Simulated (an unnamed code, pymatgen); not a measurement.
**CaCrGeH: diffraction from a script**

Wanted: positions, intensities and indices of the lines of CaCrGeH. A made-up structure: cell and coordinates come from a PBEsol relaxation of a made-up starting structure.

Library: pymatgen 2026.9.24; kinematic powder X-ray diffraction, neutral independent atoms without anomalous dispersion, Lorentz-polarisation factor of an unpolarised beam without monochromator.

## Run 1: X-rays of λ = 0.5 Å

File run.py:

```python
from pymatgen.analysis.diffraction.xrd import XRDCalculator
from pymatgen.core import Lattice, Structure

s = Structure.from_spacegroup(
    "P3m1", Lattice.hexagonal(4.31364, 3.89775),
    ["Ge", "Cr", "Ca", "H"],
    [[0, 0, 0.48231],
     [1/3, 2/3, 0.48237],
     [2/3, 1/3, 0.98232],
     [1/3, 2/3, 0.9819]], tol=1e-3)
print(s.composition.formula, "|", len(s), "sites | density %.3f g/cm^3" % s.density)
calc = XRDCalculator(wavelength=0.5)
pat = calc.get_pattern(s, two_theta_range=(1, 18))
from math import pi
print("  2theta        Q        d        I  hkl")
for tt, d, i, hkls in zip(pat.x, pat.d_hkls, pat.y, pat.hkls):
    if i >= 0.1:
        print(f"{tt:8.3f} {2 * pi / d:8.4f} {d:8.4f} {i:8.2f}  " + " ".join("(" + " ".join(map(str, h["hkl"])) + ")x%d" % h["multiplicity"] for h in hkls))
```

```console
$ python run.py
```

```text
Ca1 Cr1 Ge1 H1 | 4 sites | density 4.381 g/cm^3
  2theta        Q        d        I  hkl
   7.355   1.6120   3.8977    25.59  (0 0 0 1)x2
   7.674   1.6819   3.7357     7.37  (1 0 -1 0)x6
  10.637   2.3297   2.6970   100.00  (1 0 -1 1)x12
  13.312   2.9132   2.1568    69.09  (2 -1 -1 0)x6
  14.740   3.2240   1.9489    17.12  (0 0 0 2)x2
  15.225   3.3294   1.8872    23.96  (2 -1 -1 1)x12
  15.383   3.3638   1.8679     1.48  (2 0 -2 0)x6
  16.638   3.6364   1.7279     2.44  (1 0 -1 2)x12
  17.070   3.7301   1.6844    26.01  (2 0 -2 1)x12
```

Run time: 1.1 s on 4 threads of Arm Neoverse V2, on a shared host, peak memory 0.17 GiB.

9 lines are printed; the strongest is 101 at 10.64° (d = 2.697 Å).

## Run 2

Contents of sample.cif:

```cif
data_sample
_cell_length_a 4.31364
_cell_length_b 4.31364
_cell_length_c 3.89775
_cell_angle_alpha 90.0000
_cell_angle_beta 90.0000
_cell_angle_gamma 120.0000
_space_group_name_H-M_alt 'P3m1'
_space_group_IT_number 156
loop_
_space_group_symop_operation_xyz
  'x,y,z'
  '-y,x-y,z'
  '-x+y,-x,z'
  '-y,-x,z'
  '-x+y,y,z'
  'x,x-y,z'
loop_
_atom_site_label
_atom_site_type_symbol
_atom_site_fract_x
_atom_site_fract_y
_atom_site_fract_z
_atom_site_occupancy
  Ge1 Ge 0.000000 0.000000 0.48231 1
  Cr1 Cr 0.333333 0.666667 0.48237 1
  Ca1 Ca 0.666667 0.333333 0.98232 1
  H1 H 0.333333 0.666667 0.98190 1
```

File run.py:

```python
from pymatgen.analysis.diffraction.xrd import XRDCalculator
from pymatgen.core import Structure

s = Structure.from_file("sample.cif")
print(s.composition.formula, "|", len(s), "sites | density %.3f g/cm^3" % s.density)
calc = XRDCalculator(wavelength="CuKa")
pat = calc.get_pattern(s, two_theta_range=(0, 1.57))
print("2theta      d       I   hkl x multiplicity")
for tt, d, i, hkls in zip(pat.x, pat.d_hkls, pat.y, pat.hkls):
    if i >= 0.1:
        print("%7.3f %7.4f %7.2f  " % (tt, d, i) + " ".join("(" + " ".join(map(str, h["hkl"])) + ")x%d" % h["multiplicity"] for h in hkls))
```

```console
$ python run.py
```

```text
Ca1 Cr1 Ge1 H1 | 4 sites | density 4.381 g/cm^3
ValueError: max() iterable argument is empty
```

It took 1.2 s on 4 threads of Arm Neoverse V2 (shared host), peak memory 0.17 GiB.

What went wrong?

The fault: two-theta range typed in radians. The range is in degrees of 2θ, so 0 to 1.57 holds next to nothing. This output isn't the pattern of the compound under the conditions meant.

## Run 3: X-rays of λ = 0.5 Å

Contents of run.py:

```python
from pymatgen.analysis.diffraction.xrd import XRDCalculator
from pymatgen.core import Lattice, Structure

s = Structure.from_spacegroup(
    "P3m1", Lattice.hexagonal(4.31364, 3.89775),
    ["Ge", "Cr", "Ca", "H"],
    [[0, 0, 0.48231],
     [1/3, 2/3, 0.48237],
     [2/3, 1/3, 0.98232],
     [1/3, 2/3, 0.99401]], tol=1e-3)
print(s.composition.formula, "|", len(s), "sites | density %.3f g/cm^3" % s.density)
calc = XRDCalculator(wavelength=0.5)
pat = calc.get_pattern(s, two_theta_range=(1, 18))
from math import pi
print("  2theta        Q        d        I  hkl")
for tt, d, i, hkls in zip(pat.x, pat.d_hkls, pat.y, pat.hkls):
    if i >= 0.1:
        print(f"{tt:8.3f} {2 * pi / d:8.4f} {d:8.4f} {i:8.2f}  " + " ".join("(" + " ".join(map(str, h["hkl"])) + ")x%d" % h["multiplicity"] for h in hkls))
```

```console
$ python run.py
```

```text
Ca1 Cr1 Ge1 H1 | 4 sites | density 4.381 g/cm^3
  2theta        Q        d        I  hkl
   7.355   1.6120   3.8977    25.60  (0 0 0 1)x2
   7.674   1.6819   3.7357     7.37  (1 0 -1 0)x6
  10.637   2.3297   2.6970   100.00  (1 0 -1 1)x12
  13.312   2.9132   2.1568    69.09  (2 -1 -1 0)x6
  14.740   3.2240   1.9489    17.12  (0 0 0 2)x2
  15.225   3.3294   1.8872    23.97  (2 -1 -1 1)x12
  15.383   3.3638   1.8679     1.48  (2 0 -2 0)x6
  16.638   3.6364   1.7279     2.44  (1 0 -1 2)x12
  17.070   3.7301   1.6844    26.01  (2 0 -2 1)x12
```

Run time: 1.1 s on 4 threads of Arm Neoverse V2 (shared host), peak memory 0.17 GiB.

9 lines are printed; the strongest is 101 at 10.64° (d = 2.697 Å), with the H site 4 moved along a free direction, symmetry kept, shift (Å) = 0.0472.

## Run 4: X-rays of λ = 0.5 Å

Changes to run.py:

```diff
@@ -10 +10 @@
-     [1/3, 2/3, 0.99401]], tol=1e-3)
+     [1/3, 2/3, 0.00612]], tol=1e-3)
```

```console
$ python run.py
```

```text
Ca1 Cr1 Ge1 H1 | 4 sites | density 4.381 g/cm^3
  2theta        Q        d        I  hkl
   7.355   1.6120   3.8977    25.60  (0 0 0 1)x2
   7.674   1.6819   3.7357     7.37  (1 0 -1 0)x6
  10.637   2.3297   2.6970   100.00  (1 0 -1 1)x12
  13.312   2.9132   2.1568    69.08  (2 -1 -1 0)x6
  14.740   3.2240   1.9489    17.11  (0 0 0 2)x2
  15.225   3.3294   1.8872    23.97  (2 -1 -1 1)x12
  15.383   3.3638   1.8679     1.48  (2 0 -2 0)x6
  16.638   3.6364   1.7279     2.44  (1 0 -1 2)x12
  17.070   3.7301   1.6844    26.01  (2 0 -2 1)x12
```

Time and hardware: 1.1 s on 4 threads of Arm Neoverse V2, with other jobs on the host, peak memory 0.17 GiB.

9 lines are printed; the strongest is 101 at 10.64° (d = 2.697 Å), with the H site 4 moved along a free direction, symmetry kept, shift (Å) = 0.0944.

## Run 5: X-rays of λ = 0.5 Å

Changes to run.py:

```diff
@@ -10 +10 @@
-     [1/3, 2/3, 0.00612]], tol=1e-3)
+     [1/3, 2/3, 0.03031]], tol=1e-3)
```

```console
$ python run.py
```

```text
Ca1 Cr1 Ge1 H1 | 4 sites | density 4.381 g/cm^3
  2theta        Q        d        I  hkl
   7.355   1.6120   3.8977    25.64  (0 0 0 1)x2
   7.674   1.6819   3.7357     7.37  (1 0 -1 0)x6
  10.637   2.3297   2.6970   100.00  (1 0 -1 1)x12
  13.312   2.9132   2.1568    69.06  (2 -1 -1 0)x6
  14.740   3.2240   1.9489    17.07  (0 0 0 2)x2
  15.225   3.3294   1.8872    23.98  (2 -1 -1 1)x12
  15.383   3.3638   1.8679     1.48  (2 0 -2 0)x6
  16.638   3.6364   1.7279     2.44  (1 0 -1 2)x12
  17.070   3.7301   1.6844    26.01  (2 0 -2 1)x12
```

Run time: 1.1 s on 4 threads of Arm Neoverse V2, on a shared host, peak memory 0.17 GiB.

9 lines are printed; the strongest is 101 at 10.64° (d = 2.697 Å), with the H site 4 moved along a free direction, symmetry kept, shift (Å) = 0.1887.

**Reading.** The cell of run 1 is trigonal, P3m1. In the true structure no condition holds for general hkl: the lattice is primitive. The space group sets no further condition on zones or rows. Absences alone leave P3, P-3, P312, P321, P3m1, P31m, P-31m, P-3m1, P6, P-6, P6/m, P622, P6mm, P-6m2, P-62m and P6/mmm; intensities must choose among them. pymatgen writes hexagonal indices with four numbers and prints one member of each family of equal d, which need not be the member that the centring allows; its multiplicities count absent members too.

[Logs are printed without paths, hosts, clocks, repeated set-up lines and the standing remarks that a program may print on its own settings, such as how far it seeks lower states.]

[A formula made up here can match a known compound.]
